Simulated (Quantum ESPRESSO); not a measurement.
# Effective band structure of In3GaP4 (In on 75 % of the Ga sites, one arrangement), part 4 of 5

Aim: the bands of In3GaP4 (In on 75 % of the Ga sites, one arrangement) unfolded onto the small cell's zone, to see what the second element does to them. Spin–orbit coupling is left out of the bands unless a step names it.

Quantum ESPRESSO 7.5; DFT, LDA, plane waves, ultrasoft GBRV pseudopotentials, scalar-relativistic.

So far, gap on the k-mesh (eV): step 2 (relaxing the atoms) 0.441.

The structure was built from a prototype and need not be the compound's stable phase.

## (4) Projected DOS and spectra (continued)

Shapes are the site's partial DOS without matrix elements, which overweights lines from ligand s bands. Intensity against emission energy less the core level's binding energy, zero at the valence-band maximum; read off at these points; 7 of 10 lines; values in % of the unpolarised maximum:

| emission energy less the core level's binding energy (eV) | Ga K-beta valence | Ga K-beta valence, E along x | Ga K-beta valence, E along y | Ga K-beta valence, E along z | Ga L3-N1 | P K-beta | P K-beta, E along x |
| --- | --- | --- | --- | --- | --- | --- | --- |
| -16.0 | 2.52 | 2.44 | 2.56 | 2.56 | 1.24 | 0.602 | 0.602 |
| -15.0 | 3.69 | 3.56 | 3.76 | 3.76 | 2.04 | 1.72 | 1.73 |
| -14.0 | 4.95 | 4.75 | 5.05 | 5.05 | 3.23 | 3.23 | 3.24 |
| -13.0 | 6.73 | 6.40 | 6.89 | 6.89 | 5.50 | 1.33 | 1.33 |
| -12.0 | 11.7 | 11.1 | 12.1 | 12.1 | 16.8 | 1.38 | 1.38 |
| -11.0 | 23.1 | 21.9 | 23.6 | 23.6 | 37.9 | 2.93 | 2.92 |
| -10.0 | 35.5 | 34.2 | 36.1 | 36.1 | 37.3 | 4.06 | 4.04 |
| -9.7 | 36.1 | 34.8 | 36.7 | 36.7 | 31.7 | 3.83 | 3.82 |
| -9.0 | 29.6 | 28.5 | 30.1 | 30.1 | 17.4 | 2.79 | 2.78 |
| -8.0 | 18.3 | 17.8 | 18.5 | 18.5 | 13.4 | 3.22 | 3.19 |
| -7.0 | 18.0 | 18.0 | 18.1 | 18.1 | 40.8 | 9.47 | 9.23 |
| -6.0 | 26.8 | 26.3 | 27.1 | 27.1 | 99.1 | 36.9 | 37.3 |
| -5.0 | 37.2 | 35.4 | 38.2 | 38.2 | 44.3 | 34.2 | 34.2 |
| -4.0 | 59.1 | 57.7 | 59.8 | 59.8 | 23.1 | 34.4 | 34.4 |
| -3.0 | 93.5 | 92.1 | 94.2 | 94.2 | 17.6 | 76.7 | 76.4 |
| -2.5 | 99.9 | 98.3 | 101 | 101 | 14.3 | 91.9 | 91.7 |
| -2.0 | 92.7 | 91.7 | 93.2 | 93.2 | 11.8 | 99.6 | 99.9 |
| -1.0 | 55.9 | 57.1 | 55.3 | 55.3 | 5.74 | 78.2 | 78.1 |
| 0.0 | 25.9 | 26.6 | 25.6 | 25.6 | 2.28 | 24.9 | 24.6 |
| 1.0 | 12.7 | 12.9 | 12.7 | 12.7 | 1.34 | 5.42 | 5.39 |

Table of broadened DOS, unweighted empty DOS by E, zero at the valence-band maximum; read off at these points:

| E (eV) | broadened DOS, unweighted empty DOS (states/eV/cell) |
| --- | --- |
| -0.95 | 0 |
| -0.85 | 0 |
| -0.75 | 0 |
| -0.55 | 0 |
| -0.45 | 2.3e-5 |
| -0.35 | 1.2e-4 |
| -0.25 | 5.1e-4 |
| -0.05 | 0.00521 |
| 0.05 | 0.0124 |
| 0.15 | 0.0242 |
| 0.25 | 0.0391 |
| 0.45 | 0.0605 |
| 0.55 | 0.0668 |
| 0.65 | 0.0864 |
| 0.75 | 0.144 |
| 0.95 | 0.454 |
| 1.05 | 0.705 |
| 1.15 | 0.993 |
| 1.25 | 1.31 |
| 1.45 | 2.13 |
| 1.55 | 2.77 |
| 1.65 | 3.63 |
| 1.75 | 4.70 |
| 1.95 | 7.16 |
| 2.05 | 8.30 |
| 2.15 | 9.22 |
| 2.25 | 9.90 |
| 2.45 | 10.9 |
| 2.55 | 11.5 |
| 2.65 | 12.1 |
| 2.75 | 12.7 |
| 2.95 | 13.4 |
| 3.05 | 13.0 |
| 3.15 | 12.0 |
| 3.25 | 10.5 |
| 3.45 | 7.02 |
| 3.55 | 5.73 |
| 3.65 | 5.15 |

The spectra weight each projected shell by its atomic cross section (Dirac–Hartree–Slater) and angular factor, for linear light with the analyser at 54.7° from the polarisation. Broadening, on top of any smearing of the DOS itself: a Gaussian of 0.3 eV and a Lorentzian of 0.05 eV plus 0.03 times the binding energy (full widths). Curves are cut 10 eV under the photon energy, above any shell that the free atom's threshold puts out of reach, or at the lower edge of the window: 11.2 eV at 21.2 eV, 16.6 eV at 40.8 eV, 16.6 eV at 100 eV, 16.6 eV at 1486.7 eV and 16.6 eV at 5414.7 eV. Dipole terms alone, which is rough above 3 keV; no background, satellites or final-state effects.

Share of each shell in the spectrum's area (%), by photon energy:

| shell | 21.2 eV | 40.8 eV | 100 eV | 1486.7 eV | 5414.7 eV |
| --- | --- | --- | --- | --- | --- |
| In 4d | 0.0 | 91.5 | 27.8 | 78.5 | 74.1 |
| In 5s | 0.3 | 0.1 | 0.6 | 1.3 | 5.8 |
| In 5p | 21.3 | 0.3 | 0.3 | 1.0 | 3.1 |
| Ga 4p | 7.3 | 0.1 | 0.1 | 0.3 | 0.5 |
| Ga 3d | 0.0 | 4.2 | 56.3 | 12.5 | 4.9 |
| Ga 4s | 0.1 | 0.1 | 0.3 | 0.5 | 1.9 |
| P 3s | 4.5 | 1.4 | 4.1 | 3.8 | 8.2 |
| P 3p | 66.5 | 2.4 | 10.6 | 2.0 | 1.3 |

Cross sections used, in Mb an electron:

| shell | 21.2 eV | 40.8 eV | 100 eV | 1486.7 eV | 5414.7 eV |
| --- | --- | --- | --- | --- | --- |
| In 4d | - | 2.9 | 0.13 | 0.0031 | 5.7e-5 |
| In 5s | 0.0079 | 0.041 | 0.026 | 5.0e-4 | 4.3e-5 |
| In 5p | 0.37 | 0.050 | 0.0074 | 2.4e-4 | 1.4e-5 |
| Ga 4p | 0.35 | 0.035 | 0.0097 | 2.1e-4 | 6.6e-6 |
| Ga 3d | - | 0.40 | 0.81 | 0.0015 | 1.1e-5 |
| Ga 4s | 0.0091 | 0.067 | 0.038 | 5.8e-4 | 4.1e-5 |
| P 3s | 0.075 | 0.21 | 0.097 | 7.5e-4 | 3.1e-5 |
| P 3p | 0.40 | 0.15 | 0.10 | 1.6e-4 | 2.0e-6 |

## (5) Unfolding onto the small cell

The bands are solved at chosen points on the fixed potential, and their plane-wave coefficients give each state's weight in the small cell's zone.

The input, bands.in:

```
&control
  calculation = 'bands'
  prefix = 'pes'
  outdir = './tmp'
  pseudo_dir = './pp'
  verbosity = 'high'
/
&system
  ibrav = 0
  nat = 16
  ntyp = 3
  ecutwfc = 40.0
  ecutrho = 200.0
  occupations = 'smearing'
  nbnd = 98
  smearing = 'fd'
  degauss = 0.00147
/
&electrons
  conv_thr = 9.6e-08
  mixing_beta = 0.5
  electron_maxstep = 120
  diago_full_acc = .true.
/
ATOMIC_SPECIES
In 114.8180 in_lda_v1.4.uspp.F.UPF
Ga 69.7230 ga_lda_v1.4.uspp.F.UPF
P 30.9738 p_lda_v1.5.uspp.F.UPF
CELL_PARAMETERS angstrom
 0.000000000 5.764501860 5.764501860
 5.764501860 0.000000000 5.764501860
 5.764501860 5.764501860 0.000000000
ATOMIC_POSITIONS crystal
In -0.000296370 -0.000122310 -0.000122310
In -0.000316210 0.000316350 0.500316290
In -0.000316210 0.500316290 0.000316350
In -0.000296670 0.499877750 0.499877750
In 0.500540970 -0.000122350 -0.000122350
Ga 0.499460440 0.000539720 0.500539220
Ga 0.499460440 0.500539220 0.000539720
In 0.500541100 0.499877760 0.499877760
P 0.124888430 0.125111580 0.125111580
P 0.140831000 0.119666370 0.619666350
P 0.140831000 0.619666350 0.119666370
P 0.124888400 0.625111590 0.625111590
P 0.615055540 0.134944410 0.134944410
P 0.619836440 0.119666300 0.619666240
P 0.619836440 0.619666240 0.119666300
P 0.615055260 0.634944730 0.634944730
K_POINTS crystal
34
 0.00000000 0.00000000 0.00000000 1
 -0.10000000 -0.10000000 -0.10000000 1
 -0.20000000 -0.20000000 -0.20000000 1
 -0.30000000 -0.30000000 -0.30000000 1
 -0.40000000 -0.40000000 -0.40000000 1
 0.50000000 0.50000000 0.50000000 1
 ! [... 26 more points ...]
 0.12500000 0.12500000 0.25000000 1
 0.06250000 0.06250000 0.12500000 1
```

Command:

```
OMP_NUM_THREADS=1 mpirun -n 8 pw.x -nk 8 -in bands.in > bands.out
```

The program printed:

```text
[banner, memory and clock lines left out]
Program PWSCF v.7.5 starts

          URL

     Atomic positions and unit cell read from directory:
     ./tmp/pes.save/

     Found identity + ( -0.0000 -0.5000 -0.5000) symmetry
     This is a supercell, fractional translations are disabled
     Message from routine setup:
     using ibrav=0 with symmetry is DISCOURAGED, use correct ibrav instead

     G-vector sticks info

     bravais-lattice index     =            0
     lattice parameter (alat)  =      15.4055  a.u.
     unit-cell volume          =    2585.3060 (a.u.)^3
     number of atoms/cell      =           16
     number of atomic types    =            3
     number of electrons       =       156.00
     number of Kohn-Sham states=           98
     kinetic-energy cutoff     =      40.0000  Ry
     charge density cutoff     =     200.0000  Ry
     Exchange-correlation=  SLA  PZ   NOGX NOGC
                           (   1   1   0   0   0   0   0)

     celldm(1)=  15.405495  celldm(2)=   0.000000  celldm(3)=   0.000000
     celldm(4)=   0.000000  celldm(5)=   0.000000  celldm(6)=   0.000000

     crystal axes: (cart. coord. in units of alat)
               a(1) = (   0.000000   0.707107   0.707107 )
               a(2) = (   0.707107   0.000000   0.707107 )
               a(3) = (   0.707107   0.707107   0.000000 )

     reciprocal axes: (cart. coord. in units 2 pi/alat)
               b(1) = ( -0.707107  0.707107  0.707107 )
               b(2) = (  0.707107 -0.707107  0.707107 )
               b(3) = (  0.707107  0.707107 -0.707107 )

     PseudoPot. # 1 for In read from file:
     ./pp/in_lda_v1.4.uspp.F.UPF
     Pseudo is Ultrasoft + core correction, Zval = 13.0
     Generated by new atomic code, or converted to UPF format
     Using radial grid of  889 points,  6 beta functions with:
                l(1) =   0
                l(2) =   0
                l(3) =   1
                l(4) =   1
                l(5) =   2
                l(6) =   2
     Q(r) pseudized with  6 coefficients,  rinner =    1.400   1.400   1.400
                                                       1.400   1.400

     PseudoPot. # 2 for Ga read from file:
     ./pp/ga_lda_v1.4.uspp.F.UPF
     Pseudo is Ultrasoft + core correction, Zval = 19.0
     Generated by new atomic code, or converted to UPF format
     Using radial grid of  871 points,  6 beta functions with:
                l(1) =   0
                l(2) =   0
                l(3) =   1
                l(4) =   1
[...]
Q(r) pseudized with  8 coefficients,  rinner =    1.250   1.250   1.250
                                                       1.250   1.250

     PseudoPot. # 3 for P  read from file:
     ./pp/p_lda_v1.5.uspp.F.UPF
     Pseudo is Ultrasoft + core correction, Zval =  5.0
     Generated by new atomic code, or converted to UPF format
     Using radial grid of  903 points,  6 beta functions with:
[...]
l(2) =   0
                l(3) =   1
                l(4) =   1
                l(5) =   2
                l(6) =   2
     Q(r) pseudized with  8 coefficients,  rinner =    1.300   1.300   1.300
                                                       1.300   1.300

     atomic species   valence    mass     pseudopotential
     In               13.00   114.81800     In( 1.00)
     Ga               19.00    69.72300     Ga( 1.00)
     P                 5.00    30.97380     P ( 1.00)

      2 Sym. Ops. (no inversion) found

                                    s                        frac. trans.

      isym =  1     identity

 cryst.   s( 1) = (     1          0          0      )
                  (     0          1          0      )
                  (     0          0          1      )

 cart.    s( 1) = (  1.0000000 -0.0000000  0.0000000 )
                  ( -0.0000000  1.0000000  0.0000000 )
                  ( -0.0000000  0.0000000  1.0000000 )

      isym =  2     inv. 180 deg rotation - cart. axis [0,1,-1]

 cryst.   s( 2) = (     1          0          0      )
                  (     0          0          1      )
                  (     0          1          0      )

 cart.    s( 2) = (  1.0000000  0.0000000 -0.0000000 )
                  ( -0.0000000  0.0000000  1.0000000 )
                  ( -0.0000000  1.0000000  0.0000000 )

   Cartesian axes

     site n.     atom                  positions (alat units)
         1        In     tau(   1) = (  -0.0001730  -0.0002961  -0.0002961  )
         2        In     tau(   2) = (   0.3540007   0.3535534   0.0000001  )
         3        In     tau(   3) = (   0.3540007   0.0000001   0.3535534  )
         4        In     tau(   4) = (   0.7069339   0.3532572   0.3532572  )
         5        In     tau(   5) = (  -0.0001730   0.3538494   0.3538494  )
         6        Ga     tau(   6) = (   0.3543163   0.7071065   0.3535535  )
         7        Ga     tau(   7) = (   0.3543163   0.3535535   0.7071065  )
         8        In     tau(   8) = (   0.7069339   0.7074030   0.7074030  )
         9        P      tau(   9) = (   0.1769345   0.1767767   0.1767767  )
        10        P      tau(  10) = (   0.5227872   0.5377528   0.1841995  )
        11        P      tau(  11) = (   0.5227872   0.1841995   0.5377528  )
        12        P      tau(  12) = (   0.8840413   0.5303301   0.5303301  )
[...]
k(   31) = (   0.2500000   0.2500000   0.5000000), wk =   0.0588235
        k(   32) = (   0.1875000   0.1875000   0.3750000), wk =   0.0588235
        k(   33) = (   0.1250000   0.1250000   0.2500000), wk =   0.0588235
        k(   34) = (   0.0625000   0.0625000   0.1250000), wk =   0.0588235

     Dense  grid:   123429 G-vectors     FFT dimensions: (  72,  72,  72)

     Smooth grid:    88083 G-vectors     FFT dimensions: (  64,  64,  64)

     Dynamical RAM for                 wfc:      16.52 MB

     Dynamical RAM for     wfc (w. buffer):      16.52 MB

     Dynamical RAM for           str. fact:       5.65 MB

     Dynamical RAM for           local pot:       0.00 MB

     Dynamical RAM for          nlocal pot:      48.54 MB

     Dynamical RAM for                qrad:       3.41 MB

     Dynamical RAM for          rho,v,vnew:      14.19 MB

     Dynamical RAM for           G-vectors:       7.73 MB

     Dynamical RAM for          h,s,v(r/c):       1.76 MB

     Dynamical RAM for          <psi|beta>:       0.43 MB

     Dynamical RAM for                 psi:      33.03 MB

     Dynamical RAM for                hpsi:      33.03 MB

     Dynamical RAM for                spsi:      33.03 MB

     Dynamical RAM for      wfcinit/wfcrot:      33.25 MB

     Dynamical RAM for           addusdens:      47.32 MB

     The potential is recalculated from file :
     ./tmp/pes.save/charge-density

     Starting wfcs are  110 randomized atomic wfcs

     Band Structure Calculation
     Davidson diagonalization with overlap

     Computing kpt #:     1  of     5 on this pool

     Computing kpt #:     2  of     5 on this pool

     Computing kpt #:     3  of     5 on this pool

     Computing kpt #:     4  of     5 on this pool

     Computing kpt #:     5  of     5 on this pool
     c_bands:  1 eigenvalues not converged

     ethr =  6.15E-11,  avg # of iterations = 82.4

     End of band structure calculation

          k = 0.0000 0.0000 0.0000 ( 11017 PWs)   bands (ev):

   -86.9256 -86.9254 -86.9179 -86.9178 -86.9169 -86.9168  -7.8347  -7.8258
    -7.8255  -7.8234  -7.7927  -7.7766  -7.7349  -7.7293  -7.7269  -7.7196
    -7.4550  -7.4459  -7.3741  -7.3547  -7.3198  -7.3127  -7.2570  -7.2459
    -7.2417  -7.2327  -7.2145  -7.2070  -7.1870  -7.1734  -7.1676  -7.1621
    -7.1589  -7.1490  -7.1416  -7.1372  -7.1116  -7.0945  -7.0924  -7.0915
    -7.0840  -7.0838  -7.0802  -7.0555  -7.0491  -7.0471  -4.9006  -3.1119
    -3.0759  -3.0392  -3.0382  -2.3372  -2.3231  -2.3096   0.3846   0.5782
     0.9205   0.9229   0.9550   0.9704   1.0191   4.3416   4.4042   4.4213
     4.4237   4.4542   4.5481   5.7066   5.7091   5.8144   5.8696   5.8949
     5.8970   6.0221   6.0292   6.8716   6.8904   6.9343   7.3756   8.0513
[...]
11.6027  11.6037

          k =-0.0707-0.0707-0.0707 ( 11038 PWs)   bands (ev):

[...]
11.6016  11.6915

          k =-0.1414-0.1414-0.1414 ( 11086 PWs)   bands (ev):

[...]
11.6964  11.8375

          k =-0.2121-0.2121-0.2121 ( 11047 PWs)   bands (ev):

[...]
11.7157  12.2596

          k =-0.2828-0.2828-0.2828 ( 11054 PWs)   bands (ev):

[...]
11.7356  12.7817

          k = 0.3536 0.3536 0.3536 ( 11054 PWs)   bands (ev):

[...]
11.7445  12.4785

          k = 0.2828 0.2828 0.2828 ( 11054 PWs)   bands (ev):

[...]
11.7356  12.7817

          k = 0.2121 0.2121 0.2121 ( 11047 PWs)   bands (ev):

[...]
k = 0.1414 0.1414 0.1414 ( 11086 PWs)   bands (ev):

[...]
k = 0.0707 0.0707 0.0707 ( 11038 PWs)   bands (ev):

[...]
k = 0.0000 0.1414-0.0000 ( 11042 PWs)   bands (ev):

[...]
k = 0.0000 0.2828-0.0000 ( 11042 PWs)   bands (ev):

[...]
k =-0.0000 0.4243 0.0000 ( 11070 PWs)   bands (ev):

[...]
k = 0.0000 0.5657-0.0000 ( 11030 PWs)   bands (ev):

[...]
k = 0.0000 0.7071 0.0000 ( 10950 PWs)   bands (ev):

[...]
k =-0.0000-0.5657 0.0000 ( 11030 PWs)   bands (ev):

[...]
k = 0.0000-0.4243-0.0000 ( 11070 PWs)   bands (ev):

[...]
k =-0.0000-0.2828 0.0000 ( 11042 PWs)   bands (ev):

[...]
k =-0.0000-0.1414 0.0000 ( 11042 PWs)   bands (ev):

[...]
k = 0.0884 0.0000 0.0884 ( 11039 PWs)   bands (ev):

[...]
k = 0.1768 0.0000 0.1768 ( 11079 PWs)   bands (ev):

[...]
k = 0.2652 0.0000 0.2652 ( 11065 PWs)   bands (ev):

[...]
k = 0.3536 0.0000 0.3536 ( 11050 PWs)   bands (ev):

[...]
k = 0.2652 0.2652-0.7071 ( 11038 PWs)   bands (ev):

[...]
k = 0.1768 0.1768-0.7071 ( 11048 PWs)   bands (ev):

[...]
k = 0.0884 0.0884-0.7071 ( 11030 PWs)   bands (ev):

[...]
k = 0.0000 0.0000 0.7071 ( 10950 PWs)   bands (ev):

[...]
k =-0.0884-0.0884 0.7071 ( 11030 PWs)   bands (ev):

[...]
k =-0.1768-0.1768 0.7071 ( 11048 PWs)   bands (ev):

[...]
k =-0.2652-0.2652 0.7071 ( 11038 PWs)   bands (ev):

[...]
11.9978  12.2059

          k = 0.3536 0.3536 0.0000 ( 11050 PWs)   bands (ev):

[...]
12.3573  12.3825

          k = 0.2652 0.2652-0.0000 ( 11065 PWs)   bands (ev):

[...]
12.0528  12.0803

          k = 0.1768 0.1768 0.0000 ( 11079 PWs)   bands (ev):

[...]
11.7978  11.8268

          k = 0.0884 0.0884 0.0000 ( 11039 PWs)   bands (ev):

[...]
0.9570   0.9701   1.0267   1.0499   1.0686   4.2666   4.3867   4.3912
     4.4092   4.4293   4.5322   5.5578   5.5919   5.6993   5.7311   5.8122
     5.8658   5.9693   5.9720   6.4320   6.8296   6.8872   7.7384   8.1856
     8.3301   8.3642   8.5106   8.5810   8.6172   8.6948   8.9328   9.0083
     9.1399  10.7514  10.8046  10.8893  11.3633  11.4316  11.5610  11.5660
    11.6378  11.6525

     XML data file, pseudopotentials, collected wavefunctions

                                        0.00s GPU  (     471 calls)
```

It took 4.3 min on 8 MPI ranks of Arm Neoverse V2, shared host; 35 min of CPU time.

(Part 4 of 5 ends here.)

[Logs are printed without paths, hosts, clocks, repeated set-up lines and the standing remarks that a program may print on its own settings, such as how far it seeks lower states.]

[Hosts, paths, dates, database ids (printed as entryN), source tags and the programs' standing remarks are cut or masked in the printed files.]

[Maps of the electrostatic potential energy from the unnamed code leave out the sawtooth potential of an applied field or a dipole correction, so their vacuum need not be flat; work functions include it.]
